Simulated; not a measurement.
# Bands by layer and vacuum level of the (110) face of zinc-blende GaP (14-atom slab), part 3 of 3

How far below the vacuum do the levels of the (110) face of zinc-blende GaP (14-atom slab) lie, and where along the normal do they sit?

DFT, PBEsol, plane-wave PAW, scalar-relativistic; PAW set soft_1.

So far, gap on the k-mesh (eV): step 2 (relaxation) 0.858.

### Step 3. Layer-resolved bands, DOS and potential (continued)

The intensity has structure finer than the step of the table below, so its rows give means over 1 eV, whole bins alone (the curve runs from -16.6 to 1.40 eV). Peaks (eV: height): P K-beta -6.1: 39.9, -1.6: 100.0; P K-beta, E along x -6.1: 44.7, -1.8: 97.8; P K-beta, E along y -6.2: 40.6, -1.4: 99.9; P K-beta, E along z -1.5: 106; P L2,3 -9.8: 99.8, -6.1: 15.8.

Shapes are the site's partial DOS without matrix elements, which overweights lines from ligand s bands. The intensity by emission energy less the core level's binding energy, zero at the valence-band maximum; means over each step; 7 of 10 lines; values in % of the unpolarised maximum:

```
emission energy less the core level's binding energy (eV)  P K-beta  P K-beta, E along x  P K-beta, E along y  P K-beta, E along z  P L2,3  Ga K-beta valence  Ga K-beta valence, E along x
                                                      -16     0.633                0.652                0.633                0.615    1.40               3.92                          4.18
                                                      -15      1.51                 1.56                 1.51                 1.46    5.67               5.72                          6.10
                                                      -14      1.63                 1.69                 1.63                 1.58    5.13               7.96                          8.49
                                                      -13      1.13                 1.16                 1.12                 1.12    5.31               12.3                          13.1
                                                      -12      1.81                 1.83                 1.77                 1.84    20.9               22.4                          23.8
                                                      -11      3.22                 3.26                 3.16                 3.24    51.4               37.6                          40.2
                                                      -10      3.88                 3.98                 3.87                 3.80    92.4               47.0                          50.9
                                                       -9      3.15                 3.35                 3.09                 3.03    43.0               36.4                          40.7
                                                       -8      4.44                 4.90                 4.59                 3.82    6.29               23.9                          26.5
                                                       -7      15.8                 18.1                 16.9                 12.3    4.80               24.6                          26.7
                                                       -6      36.6                 41.2                 37.2                 31.4    14.4               32.6                          33.7
                                                       -5      27.9                 29.9                 27.5                 26.2    13.0               40.3                          41.0
                                                       -4      39.5                 40.9                 39.9                 37.8    10.8               61.8                          63.1
                                                       -3      72.0                 75.9                 68.8                 71.4    9.17               90.3                          91.5
                                                       -2      94.2                 94.5                 90.7                 97.4    6.69               97.2                          99.4
                                                       -1      88.3                 72.5                 92.1                  100    7.19               72.0                          78.3
                                                        0      32.2                 23.8                 34.4                 38.5    1.53               36.1                          41.4
```

Sums over each group's atoms; left-over states aren't shared out by site. Site centres, by row:

```
       group  element  shell  occupied states  centre of occupied part (eV)  centre up to the window's top (eV)
     layer 1        P     3s            1.499                        -8.292                               -6.89
     layer 1        P     3p             3.65                        -2.379                              -1.005
     layer 1       Ga     4s            1.149                        -6.542                              -3.206
     layer 1       Ga     4p            1.594                        -4.705                             -0.7705
     layer 1       Ga     3d             9.99                        -14.56                              -14.56
     layer 2       Ga     4s            1.057                            -7                              -3.312
     layer 2       Ga     4p            1.871                        -4.919                              -1.571
     layer 2       Ga     3d            9.989                        -14.37                              -14.36
     layer 2        P     3s            1.338                        -9.493                               -6.87
     layer 2        P     3p            3.718                        -3.256                              -2.067
     layer 3       Ga     4s            1.061                        -7.066                              -3.372
     layer 3       Ga     4p            1.868                        -4.953                              -1.495
     layer 3       Ga     3d            9.988                        -14.43                              -14.42
     layer 3        P     3s            1.341                        -9.413                              -6.695
     layer 3        P     3p            3.716                        -3.157                              -1.945
      middle       Ga     4s             1.06                        -7.063                              -3.478
      middle       Ga     4p            1.861                        -4.916                              -1.529
      middle       Ga     3d            9.989                        -14.39                              -14.39
      middle        P     3s            1.331                        -9.503                              -6.688
      middle        P     3p            3.705                        -3.199                               -2.04
other layers       Ga     4s            3.267                         -6.86                              -3.295
other layers       Ga     4p            5.333                        -4.867                              -1.264
other layers       Ga     3d            29.97                        -14.45                              -14.45
other layers        P     3s            4.179                        -9.037                              -6.818
other layers        P     3p            11.08                        -2.934                              -1.659
```

The spectra weight each projected shell by its atomic cross section (Dirac–Hartree–Slater) and angular factor, for linear light with the analyser at 54.7° from the polarisation. Broadening, on top of any smearing of the DOS itself: a Gaussian of 0.6 eV and a Lorentzian of 0.2 eV plus 0.05 times the binding energy (full widths), Fermi edge at 77 K. Each atom is damped by exp[−depth/(λ cos θ)], θ = 75° from the normal, λ from the universal curve. Curves are cut 10 eV under the photon energy, above any shell that the free atom's threshold puts out of reach, or at the lower edge of the window: 11.2 eV at 21.2 eV, 16.6 eV at 60 eV, 16.6 eV at 1486.7 eV, 16.6 eV at 5950 eV and 16.6 eV at 8047.8 eV. Dipole terms alone, which is rough above 3 keV; no background, satellites or final-state effects.

How the area divides among the shells (%):

```
shell  21.2 eV  60 eV  1486.7 eV  5950 eV  8047.8 eV
 P 3s      4.6    4.4        6.2     21.2       24.9
 P 3p     69.7   10.5        3.5      3.4        3.0
Ga 4s      0.4    0.8        3.6     22.4       30.0
Ga 4p     25.4    0.2        2.2      5.6        5.9
Ga 3d      0.0   84.0       84.5     47.4       36.2
```

Cross sections used, in Mb an electron:

```
shell  21.2 eV  60 eV  1486.7 eV  5950 eV  8047.8 eV
 P 3s    0.075   0.18     7.5e-4   2.4e-5     1.1e-5
 P 3p     0.40   0.17     1.6e-4   1.5e-6     4.8e-7
Ga 4s   0.0091  0.060     5.8e-4   3.3e-5     1.6e-5
Ga 4p     0.35  0.013     2.1e-4   5.0e-6     1.9e-6
Ga 3d        -   0.76     0.0015   7.6e-6     2.2e-6
```

Regions along c: top from 15.8 to 22.9 Å, middle from 10.1 to 15.8 Å.

States with weight above 0.08 nearest the zero at X of the zone, within the window kept, -6.8 to 5.0 eV (levels that the program groups as degenerate share a row):

```csv
E (eV),"weight, total","weight, top","weight, middle"
-1.89,1.00,0.44,0.12
-1.74,1.00,0.41,0.17
-1.52,1.00,0.28,0.43
-1.05,1.00,0.46,0.07
-0.78,1.00,0.40,0.19
0.86,1.00,0.40,0.20
1.25,1.00,0.43,0.14
1.84,1.00,0.23,0.53
2.14,1.00,0.13,0.74
2.15,1.00,0.22,0.56
```

States with weight above 0.08 nearest the zero at Γ of the zone, within the window kept, -6.8 to 5.0 eV (levels that the program groups as degenerate share a row):

```
E (eV)  weight, total  weight, top  weight, middle
 -1.72           1.00         0.32            0.36
 -1.45           1.00         0.31            0.38
 -1.31           1.00         0.35            0.30
 -1.08           1.00         0.24            0.52
 -0.53           1.00         0.32            0.36
 -0.33           1.00         0.33            0.33
 -0.22           1.00         0.24            0.52
 -0.17           1.00         0.39            0.22
  0.00           1.00         0.19            0.62
  1.62           1.00         0.25            0.49
```

States with weight above 0.08 nearest the zero at Y of the zone, within the window kept, -6.8 to 5.0 eV (levels that the program groups as degenerate share a row):

```csv
E (eV),"weight, total","weight, top","weight, middle"
-1.44,1.00,0.35,0.30
-1.35,1.00,0.35,0.30
-1.34,1.00,0.39,0.22
-1.25,1.00,0.26,0.47
-1.19,1.00,0.26,0.48
-1.07,1.00,0.41,0.19
-1.00,1.00,0.31,0.39
-0.84,1.00,0.42,0.17
-0.68,1.00,0.38,0.23
1.42,1.00,0.38,0.24
```

States with weight above 0.08 nearest the zero at S of the zone, within the window kept, -6.8 to 5.0 eV (levels that the program groups as degenerate share a row):

```csv
E (eV),"weight, total","weight, top","weight, middle"
-2.07,1.00,0.29,0.42
-1.76,1.00,0.28,0.44
-1.47,1.00,0.14,0.71
-1.44,1.00,0.33,0.35
-1.26,1.00,0.40,0.20
-0.79,1.00,0.35,0.30
-0.62,1.00,0.38,0.25
1.38,1.00,0.34,0.32
2.06,1.00,0.41,0.17
2.35,1.00,0.24,0.51
```

The largest force component on a free atom is 0.004 eV/Å, so the atoms are at rest for these settings too.

### Step 4. Results

```
ionisation potential          : 5.32 eV
electron affinity (Kohn–Sham) : 4.46 eV
```

The valence top of the (110) face of zinc-blende GaP (14-atom slab) lies 5.32 eV below the vacuum and the lowest empty level 4.46 eV. The gap on the path is indirect, from Γ to X. No level with weight over 0.3 between −3.0 and 3.0 eV at the labelled points has over 36 % of its weight in the top region and under 6 % in the middle, the test used here for a surface state; levels near these limits can still be surface states of a thicker slab. At 21.2 eV the valence spectrum has its highest listed peaks within 10.8 eV at 1.5 eV (P 3p) and 6.1 eV (P 3p). At 1486.7 eV the valence spectrum has its highest listed peaks within 13 eV at 1.7 eV (P 3p), 6.1 eV (Ga 4s) and 10.0 eV (P 3s), and the deeper Ga 3d line at 14.5 eV is higher still (without the spin–orbit splitting that a measurement shows). The shell named is the one with most of the intensity, cross sections included, not always the one with most states there. In the main run, from 1486.7 eV towards hard X-rays the Ga 4s share grows by 26 points, as its cross section falls more slowly with photon energy than those of the shells it gains on. Semilocal functionals put filled localised shells such as Ga 3d too near the top of the filled states. The slab's own atoms span 11.9 Å, so bulk bands appear as a few quantum-well levels, and states of the two faces can mix. The affinity uses the Kohn–Sham gap, which is too small, so the true affinity is lower and the true ionisation potential usually higher.

Measured cost of the runs behind these results (PBEsol, GaP, 14 atoms, cutoff 420 eV), all on 4 threads of Intel Xeon at 2.50GHz (Skylake/Cascade Lake), shared host:

| run | k-mesh | wall time |
| --- | --- | --- |
| relaxation of atoms | 6×4×1 | 2.1 min |
| SCF, states at listed k-points and DOS | 8×6×1 | 2.6 min |

[Logs are printed without paths, hosts, clocks, repeated set-up lines and the standing remarks that a program may print on its own settings, such as how far it seeks lower states.]

[Hosts, paths, dates, database ids (printed as entryN), source tags and the programs' standing remarks are cut or masked in the printed files.]

[Maps of the electrostatic potential energy from the program leave out the sawtooth potential of an applied field or a dipole correction, so their vacuum need not be flat; work functions include it.]
